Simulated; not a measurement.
# Gap series from Pb(100) / 4.0 Å vacuum / Pb(100), part 2 of 2

Wanted: the decay constant and apparent barrier from a series of gaps about Pb(100) / 4.0 Å vacuum / Pb(100).

unnamed code; plane-wave DFT, PBE, PAW files; density and current solved under bias between two reservoirs (Landauer), atoms on ideal sites; PAW set soft_1.

So far. Step 2 (Gap of 4.0 Å): I/V at 0.4 V is 0.6279 G0 per cell.

### 3. Gap of 5.5 Å, plane to plane

The gap changes to 5.5 Å.

The cell differs from the one that the last finished run ended in (c 62.557 → 64.057 Å).

Input file input.yaml:

```yaml
crystal:
  lattice:
    - [3.5007442523, 0.0, 0.0]
    - [0.0, 3.5007442523, 0.0]
    - [0.0, 0.0, 64.0572]
  atoms:
    - { symbol: Pb, position: [0.0, 0.0, 0.1092773334] }
    - { symbol: Pb, position: [0.5, 0.5, 0.1479209207] }
    - { symbol: Pb, position: [0.0, 0.0, 0.186564508] }
    - { symbol: Pb, position: [0.5, 0.5, 0.2252080953] }
    - { symbol: Pb, position: [0.0, 0.0, 0.2638516826] }
    - { symbol: Pb, position: [0.5, 0.5, 0.3024952699] }
    - { symbol: Pb, position: [0.0, 0.0, 0.3411388571] }
    - { symbol: Pb, position: [0.5, 0.5, 0.3797824444] }
    - { symbol: Pb, position: [0.0, 0.0, 0.4184260317] }
    - { symbol: Pb, position: [0.5, 0.5, 0.457069619] }
    - { symbol: Pb, position: [0.5, 0.5, 0.542930381] }
    - { symbol: Pb, position: [0.0, 0.0, 0.5815739683] }
    - { symbol: Pb, position: [0.5, 0.5, 0.6202175556] }
    - { symbol: Pb, position: [0.0, 0.0, 0.6588611429] }
    - { symbol: Pb, position: [0.5, 0.5, 0.6975047301] }
    - { symbol: Pb, position: [0.0, 0.0, 0.7361483174] }
    - { symbol: Pb, position: [0.5, 0.5, 0.7747919047] }
    - { symbol: Pb, position: [0.0, 0.0, 0.813435492] }
    - { symbol: Pb, position: [0.5, 0.5, 0.8520790793] }
    - { symbol: Pb, position: [0.0, 0.0, 0.8907226666] }
kpoints:
  mp_grid: { grid: [6, 6, 1] }
hamiltonian:
  xc: pbe
  pseudopotentials: { kind: paw, paw: { folder: soft_1 } }
scf:
  occupations: { method: fermi_dirac, width: 0.1 }
  max_iter: 80
output:
  current_voltage:
    leads: [[4, 6], [14, 16]]
    bias: [0.4, 0.8]
    kmesh: [12, 12]
    de: 0.036
    electrode_ends: [9, 10]
  write_potential: true
  write_density: true
  volumetric_format: npy
```

Launch:

```bash
> dft run input.yaml --threads 4 --pin off --max-ram 15360MiB --backend cpu --events-out ev --progress --plain --runs-dir out
```

Numbers of over 12 decimals in the logs are rounded to 6 here.

The program printed:

```text
[...]
Crystal: 20 atoms, lattice volume = 785.034 Å³
Basis set: ecut = 420 eV, 15275 PW (Γ)
Bands: 168, of which v1, the nominal top of the filled ones, is band 140 counted from 1 (139 counted from 0)
Symmetry: 16 space group operations
[...]
k-points: 10 of 36
[...]
SCF iter   9: F=-238175.139697 eV  HF=-238175.139697 eV  |F-HF|=7.16e-9  |Δ(HF+E_count)|=   5.65e-9  Δρ=9.19e-7  dr2=1.33e-8  ethr=3.57e-11  ⟨swp⟩=3.3  Hψ=3669  notcnv=0
SCF 1 converged in 9 iterations: F = -238175.139697 eV  dr2 = 1.33e-8
[...]
bias +0 V, iteration  1: dr2 7.50e-3 eV, mean Fermi level 7.8688 eV
bias +0 V, iteration  2: dr2 3.22e-4 eV, mean Fermi level 7.8707 eV
bias +0 V, iteration  3: dr2 1.72e-4 eV, mean Fermi level 7.8706 eV
bias +0 V, iteration  4: dr2 4.91e-6 eV, mean Fermi level 7.8707 eV
bias +0 V, iteration  5: dr2 3.33e-7 eV, mean Fermi level 7.8707 eV
bias +0 V, iteration  6: dr2 2.44e-8 eV, mean Fermi level 7.8707 eV
bias +0.4 V, iteration  1: dr2 9.85e1 eV, mean Fermi level 7.8568 eV
bias +0.4 V, iteration  2: dr2 8.08e0 eV, mean Fermi level 7.8685 eV
bias +0.4 V, iteration  3: dr2 8.23e-3 eV, mean Fermi level 7.8717 eV
bias +0.4 V, iteration  4: dr2 6.94e-4 eV, mean Fermi level 7.8710 eV
bias +0.4 V, iteration  5: dr2 1.80e-5 eV, mean Fermi level 7.8711 eV
bias +0.4 V, iteration  6: dr2 1.16e-5 eV, mean Fermi level 7.8711 eV
bias +0.4 V, iteration  7: dr2 9.55e-7 eV, mean Fermi level 7.8711 eV
bias +0.4 V, iteration  8: dr2 4.84e-8 eV, mean Fermi level 7.8711 eV
bias +0.8 V, iteration  1: dr2 1.41e-3 eV, mean Fermi level 7.8710 eV
bias +0.8 V, iteration  2: dr2 4.36e-5 eV, mean Fermi level 7.8701 eV
bias +0.8 V, iteration  3: dr2 5.34e-6 eV, mean Fermi level 7.8697 eV
bias +0.8 V, iteration  4: dr2 1.08e-6 eV, mean Fermi level 7.8694 eV
bias +0.8 V, iteration  5: dr2 8.24e-8 eV, mean Fermi level 7.8693 eV
transmission: 100 of 980 steps passed
transmission: 197 of 980 steps passed
[...]
transmission: 980 of 980 steps passed
[...]
SCF converged after 9 iterations
Free energy (F): -238175.139697 eV
[...]
Internal energy: -238174.674264 eV  (E = F + TS)
E sigma→0 (E₀):  -238174.906980 eV
Entropy (-TS):   -0.465434 eV (-23.272 meV/atom)
Fermi energy:    7.868201 eV
[...]
--- Band table (eV; the first three rows and the last of 10) ---
  k-point 0: bands = [... 136 lower, 10.0959, 10.0959, 10.0965, 10.0965, 10.4599, 10.4599, 10.4612, 10.4612, ... 24 higher]
  k-point 1: bands = [... 136 lower, 8.6943, 8.7678, 9.1605, 9.2317, 9.5051, 9.6101, 10.1324, 10.2136, ... 24 higher]
  k-point 2: bands = [... 136 lower, 7.1683, 7.1852, 7.4093, 7.4892, 8.0700, 8.1050, 8.4749, 8.5577, ... 24 higher]
  k-point 9: bands = [... 136 lower, 6.1822, 6.1822, 6.1867, 6.1867, 6.8478, 6.8478, 6.8547, 6.8547, ... 24 higher]
--- Current–voltage curve ---
[...]
electrodes : end at 29.28 and 34.78 Å
  density    : 214 bands, filled at a thermal energy of 1.000e-1 eV; current at 300 K
[...]
At 0 V the conductance is 6.1503e-6 S, 5.0186e13 S/m².
```

It took 9.4 min on 4 threads of Intel Xeon Platinum 8259CL at 2.50GHz (Skylake/Cascade Lake), shared host; peak memory 4.4 GiB.

Numbers from this step:

```yaml
free_energy: -238175.1397 eV
energy_at_zero_smearing: -238174.9070 eV
fermi_energy: 7.868 eV
conductance_at_0_v: 5.02e13 S/m²
conductance_at_0_v_per_cell: 0.07938 G₀
current_at_0p4_v: 2.39e-6 A
voltage_drop_at_0p4_v: 0.3882 V
current_at_0p8_v: 4.49e-6 A
voltage_drop_at_0p8_v: 0.7761 V
i_v_at_the_lowest_positive_bias_per_cell: 0.07716 G₀
```

Cell area 12.255 Å². Table of current through one cell, I by bias:

```
bias (V)  current through one cell, I (μA)
   0.000                                 0
   0.400                              2.39
   0.800                              4.49
```

Curves for up to five of the biases; the window between the two Fermi levels is ±V/2. Table of transmission per spin, zone mean by energy, zero at the mean Fermi level; read off at these points:

```csv
energy (eV),0 V,0.4 V,0.8 V
-0.684,-,-,0.0533
-0.648,-,-,0.0540
-0.576,-,-,0.0551
-0.540,-,-,0.0566
-0.504,-,-,0.0580
-0.432,-,0.0694,0.0577
-0.396,-,0.0704,0.0583
-0.360,-,0.0710,0.0612
-0.324,-,0.0716,0.0630
-0.252,0.0767,0.0725,0.0639
-0.216,0.0760,0.0734,0.0676
-0.180,0.0752,0.0747,0.0693
-0.108,0.0714,0.0765,0.0715
-0.072,0.0762,0.0732,0.0713
-0.036,0.0779,0.0757,0.0728
0.000,0.0773,0.0759,0.0732
0.036,0.0810,0.0764,0.0726
0.072,0.0813,0.0770,0.0738
0.108,0.0925,0.0789,0.0736
0.180,0.0907,0.0831,0.0764
0.216,0.0926,0.0842,0.0760
0.252,0.0951,0.0851,0.0770
0.324,-,0.0909,0.0821
0.360,-,0.0975,0.0836
0.396,-,0.100,0.0884
0.432,-,0.102,0.0904
0.504,-,-,0.0960
0.540,-,-,0.0980
0.576,-,-,0.0993
0.648,-,-,0.106
0.684,-,-,0.108
```

Open channels of the leads at 0 V, zone mean against energy, zero at the Fermi level:

```
energy (eV)  channels left  channels right
     -0.288           1.49            1.49
     -0.252           1.49            1.49
     -0.216           1.49            1.49
     -0.180           1.49            1.49
     -0.144           1.52            1.52
     -0.108           1.60            1.60
     -0.072           1.58            1.58
     -0.036           1.58            1.58
      0.000           1.58            1.58
      0.036           1.58            1.58
      0.072           1.52            1.52
      0.108           1.52            1.52
      0.144           1.52            1.52
      0.180           1.53            1.53
      0.216           1.56            1.56
      0.252           1.56            1.56
      0.288           1.56            1.56
```

The Hartree potential energy less that at 0 V, planar mean by z:

| z (Å) | 0.4 V (eV) | 0.8 V (eV) |
| --- | --- | --- |
| 0 | -0.00147 | 0.00623 |
| 2 | 0.0741 | 0.155 |
| 4 | 0.148 | 0.300 |
| 6 | 0.198 | 0.395 |
| 8 | 0.201 | 0.399 |
| 10 | 0.199 | 0.395 |
| 12 | 0.199 | 0.396 |
| 14 | 0.199 | 0.396 |
| 16 | 0.195 | 0.389 |
| 18 | 0.195 | 0.388 |
| 20 | 0.195 | 0.388 |
| 22 | 0.197 | 0.391 |
| 24 | 0.195 | 0.390 |
| 26 | 0.188 | 0.375 |
| 28 | 0.193 | 0.386 |
| 30 | 0.191 | 0.386 |
| 32 | 0.00326 | 0.0102 |
| 34 | -0.193 | -0.388 |
| 36 | -0.195 | -0.394 |
| 38 | -0.189 | -0.381 |
| 40 | -0.195 | -0.391 |
| 42 | -0.195 | -0.391 |
| 44 | -0.190 | -0.383 |
| 46 | -0.192 | -0.386 |
| 48 | -0.194 | -0.391 |
| 50 | -0.199 | -0.400 |
| 52 | -0.198 | -0.399 |
| 54 | -0.198 | -0.399 |
| 56 | -0.199 | -0.403 |
| 58 | -0.198 | -0.396 |
| 60 | -0.154 | -0.297 |
| 62 | -0.0798 | -0.148 |

I/V at 0.4 V is 0.07716 G0 per cell, against 0.6279 at 4 Å.

By hand for the two widest gaps: β = ln(0.628/0.0772) / (5.5 − 4) Å = 1.40 Å⁻¹, and ħ²β²/8m = 0.9525 eV Å² × β² = 1.86 eV.

### 4. Differences of the sweep at 4.0 Å

This step: plane-wave DFT, PBE, PAW files; density and current solved under bias between two reservoirs (Landauer), differences of the sweep; PAW set soft_1.

dI/dV by differences against bias:

```csv
bias (V),dI/dV by differences (G0 a cell)
0.200,0.628
0.600,0.539
```

### 5. Differences of the sweep at 5.5 Å

Table of dI/dV by differences by bias:

| bias (V) | dI/dV by differences (G0 a cell) |
| --- | --- |
| 0.200 | 0.0772 |
| 0.600 | 0.0678 |

### 6. The decay with the gap

This step: plane-wave DFT, PBE, PAW files; density and current solved under bias between two reservoirs (Landauer), atoms on ideal sites; fit of ln against the gap; PAW set soft_1.

Table of conductance at 0 V by gap:

```csv
gap (Å),conductance at 0 V (S/m²)
4.000,4.1e14
5.500,5.0e13
```

Table of current at 0.8 V by gap:

```csv
gap (Å),current at 0.8 V (μA)
4.000,36.2
5.500,4.49
```

### 7. Outcome

| Property | Result |
| --- | --- |
| I/V at 0.4 V, gap 4 Å | 0.6279 G0 per cell |
| I/V at 0.4 V, gap 5.5 Å | 0.07716 G0 per cell |
| decay constant β between the two widest gaps | 1.40 Å⁻¹ |
| apparent barrier ħ²β²/8m from the widest gaps | 1.86 eV |

In words: Between the two widest gaps the current (at 0.4 V) falls by a factor of 4.0 per ångström (β = 1.4 Å⁻¹), an apparent barrier of 1.9 eV. The gaps are counted from plane to plane of nuclei. That is far under a work function; overlap of the surface potentials can't be assumed to explain it, and resonant states of the two faces may carry the current. At 0.8 V the share of the bias that falls between the cuts in the two leads rises from 77 % at 4 Å to 97.0 % at 5.5 Å. On every other k-point the current at 4 Å differs by up to 20 % (at 0.4 V), so the mesh isn't converged. Spin-orbit coupling is left out, which matters for Pb.

[Logs are printed without paths, hosts, clocks, repeated set-up lines and the standing remarks that a program may print on its own settings, such as how far it seeks lower states.]

[Hosts, paths, dates, database ids (printed as entryN), source tags and the programs' standing remarks are cut or masked in the printed files.]
